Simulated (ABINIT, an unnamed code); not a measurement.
## Te2Pb (P-6m2): from the cell to the phonon bands

How does Te2Pb (P-6m2) vibrate, and is this structure a minimum?

Calculated with ABINIT 10.8.3; DFT LDA, scalar-relativistic, plane waves, HGH norm-conserving pseudopotentials.

## 1. Set-up

The cell holds 3 atoms: 1 Pb and 2 Te. Its edges and angles: a = 3.416 Å, b = 3.416 Å, c = 16.600 Å, α = 90.0°, β = 90.0°, γ = 120.0°. Vacuum lies along c.

## 2. Relaxing the cell and atoms

The in-plane cell and the atoms are brought to rest; the spacing across the vacuum is kept.

The starting cell comes from a relaxation made beforehand in the unnamed code (LDA, PseudoDojo NC).

The input, relax.abi:

```
# relaxation
ionmov 2
optcell 9
dilatmx 1.08
ntime 40
tolmxf 1.0d-05
tolvrs 1.0d-14
prtwf 0
prtden 0
chksymtnons 0

# basis, mesh and filling
ecut 26.0
ecutsm 3.0
ixc 7
ngkpt 12 12 1
nshiftk 1
shiftk 0.0 0.0 0.0
istwfk *1
occopt 7
tsmear 0.01
nband 14
nstep 100
diemac 1000000.0
prtebands 0
prtgsr 0
useylm 1

# cell and atoms
acell 6.454629975 6.454629975 31.36945367
rprim 
    1.0 0.0 0.0
    -0.5 0.8660254038 0.0
    0.0 0.0 1.0
ntypat 2
znucl 82 52
natom 3
typat 1 2 2
xred 
    1/3 2/3 0.5
    2/3 1/3 0.6574071958
    2/3 1/3 0.3425928042
pp_dirpath "./pseudo"
pseudos "Pb.hgh, Te.hgh"
```

Run with:

```sh
$ OMP_NUM_THREADS=1 mpirun -n 4 abinit relax.abi > relax.log
```

Numbers of over 12 decimals in the logs are rounded to 6 here.

relax.abo, the main output file:

```text
[banners, grids, parts of the stress and lines that vanish by symmetry left out]
- input  file    -> relax.abi
- output file    -> relax.abo
- root for input  files -> relaxi
[...]
Symmetries : space group P-6 m 2 (#187); Bravais hP (primitive hexag.)
[...]
mpw =        9066          nfft =      207360          nkpt =          19
[...]
== DATASET  1 ==================================================================
[...]
cutoff_energies: {ecut:  26.0, pawecutdg:  -1.0, }
[...]
Exchange-correlation functional for the present dataset will be:
  LDA: Perdew-Wang 92 LSD fit to Ceperley-Alder data - ixc=7
[...]
ETOT  1  -20.102240794707    -2.010E+01 1.546E-02 1.050E+02
 ETOT  2  -20.121264370133    -1.902E-02 1.099E-03 6.980E+01
 ETOT  3  -20.121191776477     7.259E-05 2.080E-04 8.699E+01
 ETOT  4  -20.121309413318    -1.176E-04 2.804E-04 6.305E+01
 ETOT  5  -20.121410542802    -1.011E-04 3.101E-05 3.895E+01
[...]
At SCF step   19       vres2   =  4.59E-15 < tolvrs=  1.00E-14 =>converged.
[...]
sigma(1 1)=  2.89059551E-06  sigma(3 2)=  0.00000000E+00
  sigma(2 2)=  2.89059547E-06  sigma(3 1)=  0.00000000E+00
  sigma(3 3)=  1.16328253E-05  sigma(2 1)=  0.00000000E+00
[...]
convergence: {deltae: -4.619E-14, res2:  4.594E-15, residm:  3.515E-07, diffor: null, }
etotal    :  -2.01215555E+01
[...]
ETOT  1  -20.121540820125    -2.012E+01 1.157E-04 1.704E+00
[...]
At SCF step   16       vres2   =  9.37E-15 < tolvrs=  1.00E-14 =>converged.
[...]
sigma(1 1)=  2.54286767E-06  sigma(3 2)=  0.00000000E+00
  sigma(2 2)=  2.54286763E-06  sigma(3 1)=  0.00000000E+00
  sigma(3 3)=  1.11318842E-05  sigma(2 1)=  0.00000000E+00
[...]
convergence: {deltae:  8.349E-13, res2:  9.369E-15, residm:  3.899E-09, diffor: null, }
etotal    :  -2.01215595E+01
[...]
ETOT  1  -20.116291186394    -2.012E+01 1.029E-03 4.791E+02
[...]
At SCF step   19       vres2   =  2.68E-15 < tolvrs=  1.00E-14 =>converged.
[...]
sigma(1 1)= -3.54675661E-06  sigma(3 2)=  0.00000000E+00
  sigma(2 2)= -3.54675665E-06  sigma(3 1)=  0.00000000E+00
  sigma(3 3)=  2.04170274E-06  sigma(2 1)=  0.00000000E+00
[...]
convergence: {deltae:  2.139E-12, res2:  2.679E-15, residm:  9.182E-11, diffor: null, }
etotal    :  -2.01215942E+01
[...]
ETOT  1  -20.121583198633    -2.012E+01 2.726E-07 1.201E+00
[...]
At SCF step   16       vres2   =  7.23E-15 < tolvrs=  1.00E-14 =>converged.
[...]
sigma(1 1)= -3.39512001E-06  sigma(3 2)=  0.00000000E+00
  sigma(2 2)= -3.39512005E-06  sigma(3 1)=  0.00000000E+00
  sigma(3 3)=  2.02815596E-06  sigma(2 1)=  0.00000000E+00
[...]
convergence: {deltae:  4.274E-12, res2:  7.226E-15, residm:  4.118E-08, diffor: null, }
etotal    :  -2.01215951E+01
[...]
ETOT  1  -20.113277789747    -2.011E+01 2.870E-03 8.408E+02
[...]
At SCF step   19       vres2   =  1.14E-15 < tolvrs=  1.00E-14 =>converged.
[...]
sigma(1 1)= -8.46543773E-08  sigma(3 2)=  0.00000000E+00
  sigma(2 2)= -8.46544191E-08  sigma(3 1)=  0.00000000E+00
  sigma(3 3)=  1.40778378E-07  sigma(2 1)=  0.00000000E+00
[...]
convergence: {deltae: -1.101E-12, res2:  1.144E-15, residm:  1.201E-08, diffor: null, }
etotal    :  -2.01216087E+01
[...]
ETOT  1  -20.121601002912    -2.012E+01 7.230E-08 7.967E-01
[...]
ETOT 14  -20.121608760423    -1.499E-12 9.886E-08 1.088E-14
 ETOT 15  -20.121608760424    -1.112E-12 6.619E-08 6.954E-15
 At SCF step   15       vres2   =  6.95E-15 < tolvrs=  1.00E-14 =>converged.
[...]
sigma(1 1)= -3.26872434E-09  sigma(3 2)=  0.00000000E+00
  sigma(2 2)= -3.26876612E-09  sigma(3 1)=  0.00000000E+00
  sigma(3 3)=  3.06963698E-08  sigma(2 1)=  0.00000000E+00
[...]
convergence: {deltae: -1.112E-12, res2:  6.954E-15, residm:  6.619E-08, diffor: null, }
etotal    :  -2.01216088E+01
[...]
At Broyd/MD step   6, gradients are converged :
[...]
sigma(1 1)= -3.26872434E-09  sigma(3 2)=  0.00000000E+00
  sigma(2 2)= -3.26876612E-09  sigma(3 1)=  0.00000000E+00
  sigma(3 3)=  3.06963698E-08  sigma(2 1)=  0.00000000E+00
[...]
- sigma(1 1)= -9.61691903E-05  sigma(3 2)=  0.00000000E+00
- sigma(2 2)= -9.61704196E-05  sigma(3 1)=  0.00000000E+00
- sigma(3 3)=  9.03118380E-04  sigma(2 1)=  0.00000000E+00
[...]
fcart      4.1668539071E-29  2.4057342249E-29 -3.5293039469E-23
           strten     -3.2687243385E-09 -3.2687661213E-09  3.0696369814E-08
================================================================================

[key lines of the parts left out:]
pressure_GPa:  -2.3693E-04
Total energy (etotal) [Ha]= -2.01216087604239E+01
```

It took 2.7 min on 4 MPI ranks of Arm Neoverse V2, shared host.

The steps of the relaxation:

```
step  energy less that of the first step (eV)  largest force (eV/Å)  volume (Å³)
   1                                   0.0000                0.0684       167.72
   2                                  -0.0001                0.0654       167.69
   3                                  -0.0011                0.0119       167.21
   4                                  -0.0011                0.0118       167.24
   5                                  -0.0014                0.0007       168.08
   6                                  -0.0014                0.0000       168.11
```

```
cell as run  before  after  change
      a (Å)   3.416  3.420  +0.1 %
      b (Å)   3.416  3.420  +0.1 %
```

The atoms that moved most (Å, along periodic axes as changes of fractional coordinates times the final cell, across vacuum about the mean position):

```
atom     dx     dy      dz  length
 Te2  0.000  0.000  -0.022   0.022
 Te3  0.000  0.000   0.022   0.022
```

Final coordinates:

```xyz
3
Lattice="3.4196 0.0000 0.0000 -1.7098 2.9614 0.0000 0.0000 0.0000 16.6000" Properties=species:S:1:pos:R:3
Pb    0.0000    1.9743    8.3000
Te    1.7098    0.9871   10.8905
Te    1.7098    0.9871    5.7095
```

Numbers from this step:

```yaml
gap_on_the_k_mesh: 0 eV
area_per_atom: 3.376 Å²
```

The volume changes by +0.2 % from the cell with which this run began.

## 3. Ground state

First-order wavefunctions inherit every error of the ground state, hence the very tight tolvrs. Occupations are smeared.

The input, gs.abi:

```
# ground state
tolvrs 1.0d-16
prtden 1
prtwf 1

# basis, mesh and filling
ecut 20.0
ixc 7
ngkpt 12 12 1
nshiftk 1
shiftk 0.0 0.0 0.0
istwfk *1
occopt 7
tsmear 0.01
nband 14
nstep 100
diemac 1000000.0
prtebands 0
prtgsr 0
useylm 1

# cell and atoms
acell 6.462058146 6.462058146 31.36945367
rprim 
    1.0 0.0 0.0
    -0.5 0.8660254038 0.0
    0.0 0.0 1.0
ntypat 2
znucl 82 52
natom 3
typat 1 2 2
xred 
    1/3 2/3 0.5
    2/3 1/3 0.6560531197
    2/3 1/3 0.3439468803
pp_dirpath "./pseudo"
pseudos "Pb.hgh, Te.hgh"
```

Run with:

```sh
$ OMP_NUM_THREADS=1 mpirun -n 4 abinit gs.abi > gs.log
```

gs.abo, the main output file:

```text
[banners, grids, parts of the stress and lines that vanish by symmetry left out]
- input  file    -> gs.abi
- output file    -> gs.abo
- root for input  files -> gsi
[...]
Symmetries : space group P-6 m 2 (#187); Bravais hP (primitive hexag.)
[...]
mpw =        4911          nfft =       93312          nkpt =          19
[...]
== DATASET  1 ==================================================================
[...]
cutoff_energies: {ecut:  20.0, pawecutdg:  -1.0, }
[...]
Exchange-correlation functional for the present dataset will be:
  LDA: Perdew-Wang 92 LSD fit to Ceperley-Alder data - ixc=7
[...]
ETOT  1  -20.099400867180    -2.010E+01 1.611E-02 4.614E+01
 ETOT  2  -20.120864623376    -2.146E-02 9.490E-04 2.970E+01
 ETOT  3  -20.120765953095     9.867E-05 4.403E-04 4.055E+01
 ETOT  4  -20.120918772049    -1.528E-04 6.885E-04 2.797E+01
 ETOT  5  -20.120988089899    -6.932E-05 5.985E-04 1.983E+01
[...]
ETOT 20  -20.121158249989     1.670E-13 7.316E-07 3.961E-16
 ETOT 21  -20.121158249988     1.066E-12 5.755E-07 1.066E-18
 At SCF step   21       vres2   =  1.07E-18 < tolvrs=  1.00E-16 =>converged.
[...]
sigma(1 1)=  2.31900486E-06  sigma(3 2)=  0.00000000E+00
  sigma(2 2)=  2.31900482E-06  sigma(3 1)=  0.00000000E+00
  sigma(3 3)=  2.38120122E-06  sigma(2 1)=  0.00000000E+00
[...]
convergence: {deltae:  1.066E-12, res2:  1.066E-18, residm:  5.755E-07, diffor: null, }
etotal    :  -2.01211582E+01
[...]
sigma(1 1)=  2.31900486E-06  sigma(3 2)=  0.00000000E+00
  sigma(2 2)=  2.31900482E-06  sigma(3 1)=  0.00000000E+00
  sigma(3 3)=  2.38120122E-06  sigma(2 1)=  0.00000000E+00
[...]
- sigma(1 1)=  6.82274786E-02  sigma(3 2)=  0.00000000E+00
- sigma(2 2)=  6.82274774E-02  sigma(3 1)=  0.00000000E+00
- sigma(3 3)=  7.00573585E-02  sigma(2 1)=  0.00000000E+00
[...]
fcart     -5.5558052090E-29 -3.2076456330E-29 -0.0000000000E+00
           strten      2.3190048629E-06  2.3190048210E-06  2.3812012158E-06
================================================================================

[key lines of the parts left out:]
pressure_GPa:  -6.8837E-02
```

Elapsed: 19 s, on 4 MPI ranks; 75 s of CPU time.

[end of part 1 of 4]

[Host names and launcher messages were left out of these logs when they were recorded.]

[Logs are printed without paths, hosts, clocks, repeated set-up lines and the standing remarks that a program may print on its own settings, such as how far it seeks lower states.]

[Hosts, paths, dates, database ids (printed as entryN), source tags and the programs' standing remarks are cut or masked in the printed files.]
